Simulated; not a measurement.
# ZrN/WSe2/Mg under bias, part 2 of 5

Aim: the current through ZrN/WSe2/Mg at finite bias, with the potential solved under that bias. The lower electrode is ZrN rock salt(111), the upper one Mg hcp(0001); the barrier is WSe2 2H layers (two layers in the relaxed core). In the first transport cell, after relaxation, the nearest pair of electrode and barrier is Zr–Se at 2.71 Å, along the normal, at the lower face and Mg–Se at 2.76 Å, along the normal, at the upper one. All share a net of side 3.3 Å, which strains the lower electrode by +1.5 %, the upper one by +3.5 % and the barrier by +0.0 %, against typed lattice constants near PBE's. The first steps treat the bulk electrodes alone.

PBE+D3(BJ) DFT, plane waves, PAW files (the session's first sound run).

So far: Set-up; Layer spacing of the electrode, 6 atoms, electrode ZrN rock salt(111).

**3. Layer spacing of the electrode, 2 atoms, electrode Mg hcp(0001)**

System of this step: Mg. The structure is hexagonal, space group P6_3/mmc (No. 194). Conventional cell: a = 3.300 Å, b = 3.300 Å, c = 5.065 Å, α = 90.00°, β = 90.00°, γ = 120.00°. Nearest to Mg lie 12 Mg at 3.17 to 3.30 Å.

The electrode is held to the junction's net and relaxed along the normal; its spacing is used for the ideal lead layers.

File input.yaml:

```yaml
crystal:
  lattice:
    - [3.3, 0.0, 0.0]
    - [-1.65, 2.8578838325, 0.0]
    - [0.0, 0.0, 5.0647241379]
  atoms:
    - { symbol: Mg, position: [0.0, 0.0, 0.0] }
    - { symbol: Mg, position: [0.3333333333, 0.6666666667, 0.5] }
kpoints:
  mp_grid: { grid: [12, 12, 6] }
scf:
  occupations: { method: fermi_dirac, width: 0.1 }
  max_iter: 150
hamiltonian:
  xc: pbe
  dispersion: d3bj
relax:
  f_tol: 0.01
  max_steps: 40
  cell: { fix: [a, b, angles] }
```

Command:

```
dft run input.yaml --threads 4 --pin off --max-ram 16384MiB --backend cpu --events-out ev --progress --plain --runs-dir out
```

Numbers of over 12 decimals in the logs are rounded to 6 here.

Log:

```text
[...]
Crystal: 2 atoms, lattice volume = 47.765 Å³
Basis set: ecut = 420 eV, 953 PW (Γ), exchange–correlation on 48×48×72 points (8 copies of the dense FFT grid, shifted against one another)
Bands: 14, of which v1, the nominal top of the filled ones, is band 10 counted from 1 (9 counted from 0)
Symmetry: 24 space group operations
[...]
k-points: 76 of 864
[...]
SCF iter   1: F=—  HF=-3848.150464 eV  |F-HF|=—  |Δ(HF+E_count)|=         —  Δρ=8.91e-4  dr2=4.31e-4  ethr=1.77e-3  ⟨swp⟩=5.1  Hψ=5332  notcnv=0
[...]
SCF iter   6: F=-3848.150053 eV  HF=-3848.150053 eV  |F-HF|=2.66e-10  |Δ(HF+E_count)|=   1.85e-9  Δρ=1.05e-6  dr2=2.00e-10  ethr=5.47e-11  ⟨swp⟩=1.8  Hψ=3285  notcnv=0
SCF 1 converged in 6 iterations: F = -3848.150053 eV  dr2 = 2.00e-10
[...]
relax step   1: F+E_penalty+E_count = -3848.15005261 eV  Δ(F+E_penalty+E_count) = +0.000e0 eV  max|allowed force component| = 0.000e0 eV/Å  Δτ_max = 0.0000 Å  P = -3.025 GPa  Ω = 47.765 Å³  fix = [a, b, alpha, beta, gamma]  reactions: a -3.765, b -3.765 GPa  (6 SCF iters, dr2 threshold 1.00e-7 eV, accepted)
Crystal: 2 atoms, lattice volume = 47.064 Å³
Basis set: ecut = 420 eV, 929 PW (Γ), exchange–correlation on 48×48×72 points (8 copies of the dense FFT grid, shifted against one another)
[...]
SCF iter   3: F=-3848.154492 eV  HF=-3848.154492 eV  |F-HF|=9.39e-9  |Δ(HF+E_count)|=   5.54e-6  Δρ=4.86e-6  dr2=6.82e-9  ethr=1.00e-9  ⟨swp⟩=3.2  Hψ=4133  notcnv=0
SCF 2 converged in 3 iterations: F = -3848.154492 eV  dr2 = 6.82e-9
relax step   2: F+E_penalty+E_count = -3848.15449244 eV  Δ(F+E_penalty+E_count) = -4.440e-3 eV  max|allowed force component| = 1.156e-17 eV/Å  Δτ_max = 0.0000 Å  P = -2.551 GPa  Ω = 47.064 Å³  energy of the carried Pulay correction = +1.272e-5 eV  fix = [a, b, alpha, beta, gamma]  reactions: a -3.594, b -3.594 GPa  (3 SCF iters, dr2 threshold 2.00e-7 eV, accepted)
Crystal: 2 atoms, lattice volume = 46.761 Å³
[...]
SCF iter   3: F=-3848.154931 eV  HF=-3848.154931 eV  |F-HF|=2.48e-9  |Δ(HF+E_count)|=   1.19e-6  Δρ=2.58e-6  dr2=1.72e-9  ethr=1.00e-9  ⟨swp⟩=3.0  Hψ=4120  notcnv=0
SCF 3 converged in 3 iterations: F = -3848.154931 eV  dr2 = 1.72e-9
relax step   3: F+E_penalty+E_count = -3848.15493081 eV  Δ(F+E_penalty+E_count) = -4.384e-4 eV  max|allowed force component| = 1.850e-17 eV/Å  Δτ_max = 0.0000 Å  P = -2.331 GPa  Ω = 46.761 Å³  energy of the carried Pulay correction = +1.829e-5 eV  fix = [a, b, alpha, beta, gamma]  reactions: a -3.500, b -3.500 GPa  (3 SCF iters, dr2 threshold 2.00e-7 eV, accepted)
[...]
SCF iter   4: F=-3848.154910 eV  HF=-3848.154910 eV  |F-HF|=2.27e-12  |Δ(HF+E_count)|=  2.04e-10  Δρ=4.71e-8  dr2=2.04e-13  ethr=1.00e-12  ⟨swp⟩=5.8  Hψ=3966  notcnv=0
SCF 4 converged in 4 iterations: F = -3848.154910 eV  dr2 = 2.04e-13
relax step   4: F+E_penalty+E_count = -3848.15491011 eV  Δ(F+E_penalty+E_count) = +2.069e-5 eV  max|allowed force component| = 2.313e-18 eV/Å  Δτ_max = 0.0000 Å  P = -2.330 GPa  Ω = 46.761 Å³  fix = [a, b, alpha, beta, gamma]  reactions: a -3.499, b -3.499 GPa  stress off target by 9.08e-3 GPa on what of the cell is left free  SCF on the basis re-selected at this cell (its energy is not comparable with the rows above)  (4 SCF iters)
[...]
SCF converged after 4 iterations
Free energy (F): -3848.154910 eV
[...]
Internal energy: -3848.131578 eV  (E = F + TS)
E sigma→0 (E₀):  -3848.143244 eV
Entropy (-TS):   -0.023332 eV (-11.666 meV/atom)
Fermi energy:    5.468139 eV
[...]
--- Stress (GPa, compression-positive) ---
       -3.499441       0.000000       0.000000
        0.000000      -3.499441       0.000000
        0.000000       0.000000       0.009084
  P = ⅓ Tr σ = -2.3299 GPa (-23.299 kbar)
--- Relaxed structure (3 steps of the walk, 3 accepted, 1 SCFs on fresh bases) ---
[...]
cell:  # Å, volume = 46.7606 Å³
    - [3.300000, 0, 0.0]
    - [-1.650000, 2.857884, 0.0]
    - [0.0, 0.0, 4.958169]
  atoms:
    - { symbol: Mg, position: [9.251858539620032e-18, -5.0885221963063393e-17, 0.0] }
    - { symbol: Mg, position: [0.333333, 0.666667, 0.500000] }
```

Elapsed: 2.2 s, on 4 threads of Arm Neoverse V1, shared host; peak memory 0.33 GiB.

Relaxation path:

```
step  energy less that of the first step (eV)  largest force component (eV/Å)  pressure (GPa)  volume (Å³)
   1                                   0.0000                          0.0000           -3.02        47.77
   2                                  -0.0044                          0.0000           -2.55        47.06
   3                                  -0.0049                          0.0000           -2.33        46.76
  4*                                  -0.0049                          0.0000           -2.33        46.76
```

Relaxation steps marked * repeat the geometry before them on a plane-wave basis chosen anew for their cell, so energy and pressure can jump there.

Forces are held to the 24 operations that the run works with; a distortion that breaks them can't arise in this run.

```
conventional cell, symmetrised  before  after  change
                         a (Å)   3.300  3.300  +0.0 %
                         b (Å)   3.300  3.300  +0.0 %
                         c (Å)   5.065  4.958  -2.1 %
              volume (Å³/atom)   23.88  23.38  -2.1 %
```

The relaxed structure:

```cif
data_structure
_symmetry_space_group_name_H-M 'P 1'
_symmetry_Int_Tables_number 1
_cell_length_a 3.3000
_cell_length_b 3.3000
_cell_length_c 4.9582
_cell_angle_alpha 90.000
_cell_angle_beta 90.000
_cell_angle_gamma 120.000
_cell_volume 46.76
loop_
_atom_site_label
_atom_site_type_symbol
_atom_site_fract_x
_atom_site_fract_y
_atom_site_fract_z
_atom_site_occupancy
Mg1 Mg 0.00000 0.00000 0.00000 1
Mg2 Mg 0.33333 0.66667 0.50000 1
```

Numbers from this step:

- free energy: -3848.1549 eV
- Fermi energy: 5.468 eV
- pressure: -2.330 GPa

**4. Relaxation**

System of this step: ZrN/WSe2/Mg. The cell holds 14 atoms: 2 N, 2 Zr, 4 Se, 2 W and 4 Mg. Cell: a = 3.300 Å, b = 3.300 Å, c = 43.225 Å, α = 90.0°, β = 90.0°, γ = 120.0°. Vacuum lies along c.

The starting distances are typed guesses, too rough for a quantity that is exponential in distance. A short slab in vacuum serves: only the barrier and the layers next to it are taken over, and later cells can add or drop layers in the barrier's middle. The dipole correction removes the field that unlike faces would set up across the vacuum. Dispersion is added because the sheets are held by van der Waals forces.

File input.yaml:

```yaml
crystal:
  lattice:
    - [3.3, 0.0, 0.0]
    - [-1.65, 2.8578838325, 0.0]
    - [0.0, 0.0, 43.2252442116]
  atoms:
    - { symbol: "N", position: [0.0, 0.0, 0.1850770342] }
    - { symbol: Zr, position: [0.33333333, 0.66666667, 0.215484867] }
    - { symbol: "N", position: [0.66666667, 0.33333333, 0.2458926999] }
    - { symbol: Zr, position: [0.0, 0.0, 0.2763005328] }
    - { symbol: Se, position: [0.0, 0.0, 0.3433909577] }
    - { symbol: W, position: [0.66666667, 0.33333333, 0.3822571348] }
    - { symbol: Se, position: [0.0, 0.0, 0.421123312] }
    - { symbol: Se, position: [0.66666667, 0.33333333, 0.4943444137] }
    - { symbol: W, position: [0.0, 0.0, 0.5332105908] }
    - { symbol: Se, position: [0.66666667, 0.33333333, 0.572076768] }
    - { symbol: Mg, position: [0.66666667, 0.33333333, 0.6391671929] }
    - { symbol: Mg, position: [0.33333333, 0.66666667, 0.6977524505] }
    - { symbol: Mg, position: [0.66666667, 0.33333333, 0.7563377082] }
    - { symbol: Mg, position: [0.33333333, 0.66666667, 0.8149229658] }
kpoints:
  mp_grid: { grid: [8, 8, 1] }
scf:
  occupations: { method: fermi_dirac, width: 0.1 }
  max_iter: 150
hamiltonian:
  xc: pbe
  dispersion: d3bj
efield:
  axis: 3
  dipole_correction: true
relax:
  f_tol: 0.04
  max_steps: 60
output:
  forces: true
```

Log:

```text
[...]
Crystal: 14 atoms, lattice volume = 407.658 Å³
Basis set: ecut = 420 eV, 8125 PW (Γ), exchange–correlation on 48×48×600 points (8 copies of the dense FFT grid, shifted against one another)
Bands: 100, of which v1, the nominal top of the filled ones, is band 83 counted from 1 (82 counted from 0)
Symmetry: 6 space group operations
[...]
k-points: 10 of 64 (time reversal used)
[...]
SCF iter   1: F=—  HF=-59486.982339 eV  |F-HF|=—  |Δ(HF+E_count)|=         —  Δρ=7.79e-3  dr2=5.94e0  ethr=1.77e-3  p=0.222 e·Å  D=9.87e-2 V/Å  ΔV_dip=-4.27 eV  dr2_dipole=1.12e-2  V_vac-E_F(+/−)=3.59/7.84 eV  ⟨swp⟩=8.4  Hψ=4615  notcnv=0  defer=1
efield: sawtooth ramp at fractional position 0.9500 (placed from the atoms, in the widest stretch of the axis that holds none; the zero of the levels goes with the place), width 0.1000; the density the first Hamiltonian is built on has a dipole p = 0.222 e·Å; the dipole correction subtracts the counter field D = 9.87e-2 V/Å, which shifts the + side's vacuum level by -4.27 eV against the − side's; the planar-averaged density in the ramp window peaks in size at 9.7e-5 e/Å³
[...]
SCF iter   2: F=—  HF=-59486.900830 eV  |F-HF|=—  |Δ(HF+E_count)|=   8.15e-2  Δρ=6.75e-3  dr2=1.87e0  ethr=1.77e-3  p=0.220 e·Å  D=9.78e-2 V/Å  ΔV_dip=-4.23 eV  dr2_dipole=1.44e0  V_vac-E_F(+/−)=3.63/7.86 eV  ⟨swp⟩=2.0  Hψ=1300  notcnv=0  defer=9
[...]
SCF iter   9: F=-59486.851184 eV  HF=-59486.851186 eV  |F-HF|=1.88e-6  |Δ(HF+E_count)|=   3.36e-6  Δρ=1.02e-5  dr2=2.34e-6  ethr=2.41e-8  p=0.221 e·Å  D=9.83e-2 V/Å  ΔV_dip=-4.25 eV  dr2_dipole=4.14e-7  V_vac-E_F(+/−)=3.64/7.89 eV  ⟨swp⟩=4.4  Hψ=3059  notcnv=0
WARN: efield: at this solve's end the planar-averaged density reaches 2.31e-5 e/Å³ inside the ramp window [0.9269, 0.0731] (bound 1e-5 e/Å³), and -1.20e-5 e/Å³ on another of its planes; by the running means of the window's planes the mean density over a ramp is at most 1.78e-5 e/Å³, which is held to the bound (the quickstart, § The vacuum guard, A window that rings); the window's nearer edge stands 4.84 Å from this s [...]
SCF 1 converged in 9 iterations: F = -59486.851184 eV  dr2 = 2.34e-6
[...]
relax step   1: F+E_penalty+E_count = -59486.85118440 eV  Δ(F+E_penalty+E_count) = +0.000e0 eV  max|allowed force component| = 5.230e0 eV/Å  Δτ_max = 0.0000 Å  (9 SCF iters, dr2 threshold 4.00e-5 eV, accepted)
[...]
SCF iter   1: F=—  HF=-59488.502630 eV  |F-HF|=—  |Δ(HF+E_count)|=         —  Δρ=1.66e-2  dr2=3.29e0  ethr=1.98e-3  p=0.221 e·Å  D=9.83e-2 V/Å  ΔV_dip=-4.25 eV  dr2_dipole=5.47e-1  V_vac-E_F(+/−)=3.59/7.84 eV  ⟨swp⟩=1.0  Hψ=3547  notcnv=0  defer=1
efield: sawtooth ramp at fractional position 0.9500 (handed on by an earlier solve), width 0.1000; the density the first Hamiltonian is built on has a dipole p = 0.221 e·Å; the dipole correction subtracts the counter field D = 9.83e-2 V/Å, which shifts the + side's vacuum level by -4.25 eV against the − side's; the planar-averaged density in the ramp window peaks in size at 2.1e-5 e/Å³
[...]
SCF iter   2: F=—  HF=-59488.273698 eV  |F-HF|=—  |Δ(HF+E_count)|=   2.29e-1  Δρ=8.90e-3  dr2=5.52e-1  ethr=1.98e-3  p=0.149 e·Å  D=6.61e-2 V/Å  ΔV_dip=-2.86 eV  dr2_dipole=2.75e-4  V_vac-E_F(+/−)=3.63/6.49 eV  ⟨swp⟩=2.8  Hψ=1644  notcnv=0  defer=2
[...]
SCF iter   8: F=-59488.190737 eV  HF=-59488.190788 eV  |F-HF|=5.05e-5  |Δ(HF+E_count)|=   2.71e-5  Δρ=5.60e-5  dr2=5.56e-5  ethr=6.02e-8  p=0.180 e·Å  D=7.97e-2 V/Å  ΔV_dip=-3.44 eV  dr2_dipole=2.43e-6  V_vac-E_F(+/−)=3.63/7.08 eV  ⟨swp⟩=3.0  Hψ=3481  notcnv=0
[...]
SCF 2 converged in 8 iterations: F = -59488.190737 eV  dr2 = 5.56e-5
relax step   2: F+E_penalty+E_count = -59488.19073732 eV  Δ(F+E_penalty+E_count) = -1.340e0 eV  max|allowed force component| = 2.199e0 eV/Å  Δτ_max = 0.1948 Å  (8 SCF iters, dr2 threshold 1.00e-4 eV, accepted)
[...]
SCF iter   7: F=-59488.657916 eV  HF=-59488.657970 eV  |F-HF|=5.38e-5  |Δ(HF+E_count)|=   1.50e-5  Δρ=7.69e-5  dr2=6.58e-5  ethr=6.02e-8  p=0.071 e·Å  D=3.14e-2 V/Å  ΔV_dip=-1.36 eV  dr2_dipole=2.02e-5  V_vac-E_F(+/−)=3.63/4.99 eV  ⟨swp⟩=3.1  Hψ=3371  notcnv=0
[...]
SCF 3 converged in 7 iterations: F = -59488.657916 eV  dr2 = 6.58e-5
relax step   3: F+E_penalty+E_count = -59488.65791608 eV  Δ(F+E_penalty+E_count) = -4.672e-1 eV  max|allowed force component| = 5.446e-1 eV/Å  Δτ_max = 0.1946 Å  (7 SCF iters, dr2 threshold 1.00e-4 eV, accepted)
[...]
relax step   4: F+E_penalty+E_count = -59488.65578577 eV  Δ(F+E_penalty+E_count) = +2.130e-3 eV  max|allowed force component| = 1.115e0 eV/Å  Δτ_max = 0.1902 Å  (8 SCF iters, dr2 threshold 1.85e-5 eV, rejected (line search))
[...]
relax step   5: F+E_penalty+E_count = -59488.71708524 eV  Δ(F+E_penalty+E_count) = -5.917e-2 eV  max|allowed force component| = 2.089e-1 eV/Å  Δτ_max = 0.0925 Å  (10 SCF iters, accepted)
[...]
relax step   6: F+E_penalty+E_count = -59488.72762853 eV  Δ(F+E_penalty+E_count) = -1.054e-2 eV  max|allowed force component| = 2.356e-1 eV/Å  Δτ_max = 0.0962 Å  (8 SCF iters, dr2 threshold 2.73e-6 eV, accepted)
[...]
relax step   7: F+E_penalty+E_count = -59488.74594719 eV  Δ(F+E_penalty+E_count) = -1.832e-2 eV  max|allowed force component| = 8.855e-2 eV/Å  Δτ_max = 0.1286 Å  (8 SCF iters, dr2 threshold 8.17e-6 eV, accepted)
[...]
relax step   8: F+E_penalty+E_count = -59488.75136501 eV  Δ(F+E_penalty+E_count) = -5.418e-3 eV  max|allowed force component| = 1.045e-1 eV/Å  Δτ_max = 0.1952 Å  (10 SCF iters, accepted)
SCF iter   1: F=—  HF=-59488.759484 eV  |F-HF|=—  |Δ(HF+E_count)|=         —  Δρ=2.25e-3  dr2=2.96e-2  ethr=2.93e-4  p=0.079 e·Å  D=3.51e-2 V/Å  ΔV_dip=-1.52 eV  dr2_dipole=7.86e-4  V_vac-E_F(+/−)=3.57/5.09 eV  ⟨swp⟩=3.2  Hψ=1848  notcnv=0  defer=3
[...]
SCF iter   9: F=-59488.755633 eV  HF=-59488.755633 eV  |F-HF|=5.78e-8  |Δ(HF+E_count)|=   7.23e-8  Δρ=1.29e-6  dr2=4.94e-8  ethr=6.02e-11  p=0.081 e·Å  D=3.58e-2 V/Å  ΔV_dip=-1.55 eV  dr2_dipole=2.23e-8  V_vac-E_F(+/−)=3.57/5.12 eV  ⟨swp⟩=4.9  Hψ=3243  notcnv=0
SCF 9 converged in 9 iterations: F = -59488.755633 eV  dr2 = 4.94e-8
relax step   9: F+E_penalty+E_count = -59488.75563257 eV  Δ(F+E_penalty+E_count) = -4.268e-3 eV  max|allowed force component| = 3.502e-2 eV/Å  Δτ_max = 0.0450 Å  (9 SCF iters, accepted)
SCF converged after 9 iterations
Free energy (F): -59488.755633 eV
[...]
Internal energy: -59488.579847 eV  (E = F + TS)
E sigma→0 (E₀):  -59488.667740 eV
Entropy (-TS):   -0.175785 eV (-12.556 meV/atom)
Fermi energy:    5.955180 eV
Dipole field:    D = 0.035636 V/Å  (p = 0.080283 e·Å, saw-weighted, corrected)
Work function:   Φ+ = 3.5759 eV   Φ− = 5.1163 eV
Levels:          The Fermi level and band energies are counted from a zero that moves with the ramp; work functions are not
[...]
--- Forces (eV/Å), atoms counted from 1 ---
  atom   1  N     -0.00000000    -0.00000000     0.00107106
  atom   2  Zr     0.00000000     0.00000000    -0.00998802
  atom   3  N      0.00000000    -0.00000000     0.02213024
  atom   4  Zr    -0.00000000     0.00000000    -0.02542464
  atom   5  Se     0.00000000    -0.00000000    -0.00899291
  atom   6  W      0.00000000    -0.00000000    -0.01275576
  atom   7  Se     0.00000000    -0.00000000     0.01405657
  atom   8  Se     0.00000000     0.00000000    -0.01733087
  atom   9  W      0.00000000    -0.00000000     0.00033307
  atom  10  Se     0.00000000     0.00000000     0.03501842
  atom  11  Mg    -0.00000000    -0.00000000    -0.00255174
  atom  12  Mg     0.00000000     0.00000000     0.00222274
  atom  13  Mg     0.00000000     0.00000000     0.00074604
  atom  14  Mg     0.00000000     0.00000000     0.00146661
  max |Σ_I F_I| component: 8.03e-7 eV/Å
--- Relaxed structure (9 steps of the walk, 8 accepted, 0 SCFs on fresh bases) ---
  F+E_penalty+E_count = -59488.75563257 eV   max|allowed force component| = 3.502e-2 eV/Å
  atoms:
    - { symbol: N, position: [-3.51192998661681e-17, 3.965082232281337e-17, 0.201611] }
    - { symbol: Zr, position: [0.333333, 0.666667, 0.218672] }
    - { symbol: N, position: [0.666667, 0.333333, 0.257760] }
    - { symbol: Zr, position: [-3.5119299866168596e-17, 3.965082232281238e-17, 0.281726] }
    - { symbol: Se, position: [-3.5119299866168707e-17, 3.965082232281234e-17, 0.344392] }
    - { symbol: W, position: [0.666667, 0.333333, 0.383819] }
    - { symbol: Se, position: [-3.511929986616871e-17, 3.9650822322812313e-17, 0.422514] }
    - { symbol: Se, position: [0.666667, 0.333333, 0.491592] }
    - { symbol: W, position: [-3.5119299866168707e-17, 3.965082232281233e-17, 0.530438] }
    - { symbol: Se, position: [0.666667, 0.333333, 0.569415] }
    - { symbol: Mg, position: [0.666667, 0.333333, 0.633352] }
    - { symbol: Mg, position: [0.333333, 0.666667, 0.689834] }
    - { symbol: Mg, position: [0.666667, 0.333333, 0.747156] }
    - { symbol: Mg, position: [0.333333, 0.666667, 0.805057] }
```

Run time: 94 s. Hardware: 4 threads; peak memory 1.3 GiB.

The steps of the relaxation:

```
step  energy less that of the first step (eV)  largest force component (eV/Å)
   1                                   0.0000                          5.2302
   2                                  -1.3396                          2.1992
   3                                  -1.8067                          0.5446
   4                                  -1.8046                          1.1146
   5                                  -1.8659                          0.2089
   6                                  -1.8764                          0.2356
   7                                  -1.8948                          0.0885
   8                                  -1.9002                          0.1045
   9                                  -1.9044                          0.0350
```

Relaxation step 4 was tried and not accepted.

The run keeps the 6 symmetry operations that it works with, so distortions that break them were not tested.

The atoms that moved most (Å):

```
atom     dx     dy      dz  length
  N1  0.000  0.000   0.715   0.715
  N3  0.000  0.000   0.513   0.513
Mg14  0.000  0.000  -0.426   0.426
Mg13  0.000  0.000  -0.397   0.397
Mg12  0.000  0.000  -0.342   0.342
Mg11  0.000  0.000  -0.251   0.251
 Zr4  0.000  0.000   0.235   0.235
 Zr2  0.000  0.000   0.138   0.138
```

Final coordinates:

```cif
data_structure
_symmetry_space_group_name_H-M 'P 1'
_symmetry_Int_Tables_number 1
_cell_length_a 3.3000
_cell_length_b 3.3000
_cell_length_c 43.2252
_cell_angle_alpha 90.000
_cell_angle_beta 90.000
_cell_angle_gamma 120.000
_cell_volume 407.66
loop_
_atom_site_label
_atom_site_type_symbol
_atom_site_fract_x
_atom_site_fract_y
_atom_site_fract_z
_atom_site_occupancy
N1 N 0.00000 0.00000 0.20161 1
Zr2 Zr 0.33333 0.66667 0.21867 1
N3 N 0.66667 0.33333 0.25776 1
Zr4 Zr 0.00000 0.00000 0.28173 1
Se5 Se 0.00000 0.00000 0.34439 1
W6 W 0.66667 0.33333 0.38382 1
Se7 Se 0.00000 0.00000 0.42251 1
Se8 Se 0.66667 0.33333 0.49159 1
W9 W 0.00000 0.00000 0.53044 1
Se10 Se 0.66667 0.33333 0.56941 1
Mg11 Mg 0.66667 0.33333 0.63335 1
Mg12 Mg 0.33333 0.66667 0.68983 1
Mg13 Mg 0.66667 0.33333 0.74716 1
Mg14 Mg 0.33333 0.66667 0.80506 1
```

Numbers from this step:

| Property | Result |
| --- | --- |
| free energy | -59488.7556 eV |
| Fermi energy | 5.955 eV |

The largest force component on a free atom ends at 0.035 eV/Å. At one or more of this run's solves the program warned of density in the dipole ramp over its bound, where dipole, forces and levels can be off.

[end of part 2 of 5]

[Logs are printed without paths, hosts, clocks, repeated set-up lines and the standing remarks that a program may print on its own settings, such as how far it seeks lower states.]

[Hosts, paths, dates, database ids (printed as entryN), source tags and the programs' standing remarks are cut or masked in the printed files.]
